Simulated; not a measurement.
An input for the program (SnH5CN2Cl3 (CH(NH2)2SnCl3)):

The structure was built from a prototype and need not be the compound's stable phase.

```yaml
crystal:
  lattice:
    - [5.7534106094, 0.0565224382, 0.5406424778]
    - [0.0565224382, 5.90242698, -0.0568665485]
    - [0.5406424778, -0.0568665485, 5.7531585966]
  atoms:
    - { symbol: C, position: [-0.0191334501, 0.9431655685, 0.0184933553] }
    - { symbol: H, position: [-0.0739214706, 0.7735878585, 0.0726635793] }
    - { symbol: "N", position: [0.8811961059, 0.0386980002, 0.8576262367] }
    - { symbol: "N", position: [0.1416099037, 0.0379622342, 0.1189826655] }
    - { symbol: H, position: [0.7609904345, 0.9535642949, -0.2176228289] }
    - { symbol: H, position: [0.2163219181, 0.9521680437, 0.2390893465] }
    - { symbol: H, position: [0.9293553354, 0.1943144251, 0.7901437977] }
    - { symbol: H, position: [0.2096843313, 0.1934640174, 1.071221361] }
    - { symbol: Sn, position: [0.4858416495, 0.492158811, 0.5139655596] }
    - { symbol: Cl, position: [0.4401893673, 0.5023865847, -0.0302046197] }
    - { symbol: Cl, position: [0.4967408958, -0.068976636, 0.5034459874] }
    - { symbol: Cl, position: [0.0299730751, 0.5030263699, 0.5592068357] }
kpoints:
  mp_grid: { grid: [4, 4, 4] }
hamiltonian:
  xc: pbe
scf:
  occupations: { method: fixed }
gw:
  n_empty_bands: 204
  ecut_chi: 60
  qp_bands: [v4, c4]
  qp_kpoints: band_edges
  screening: { model: contour_deformation }
```

```sh
dft run input.yaml --threads 3 --pin off --max-ram 92160MiB --backend cuda --events-out ev --progress --plain --runs-dir out --devices 1 --max-vram 13GiB  # rebuilt from the run's record
```

Q: How long will it take on 1 × NVIDIA H100 80GB HBM3 (shared by 6 runs) with 3 threads of AMD EPYC 7R13 (Zen 3), shared host, and how much memory?

It took 76 s; on shared hardware allow 38 s to 2.5 min. Peak host memory was 1.9 GiB. The sizes that set the cost: 3787 plane waves a state, 36 irreducible k points, 231 bands summed, 217 plane waves in the screening and 8 SCF cycles.

The screening grows as filled bands × empty bands × pairs of k points, times the square of the screening basis for the matrix.

[Paths, hosts, dates, memory and timing lines, banners, echoed tables and standing remarks are left out of the program output.]

[Logs are printed without paths, hosts, clocks, repeated set-up lines and the standing remarks that a program may print on its own settings, such as how far it seeks lower states.]

[Runs of the session that timed out or met a known fault of the program may be left out.]

[Cells called generated may have been cut or substituted from an entry of the Crystallography Open Database or the Materials Project.]

[Hosts, paths, dates, database ids (printed as entryN), source tags and the programs' standing remarks are cut or masked in the printed files.]
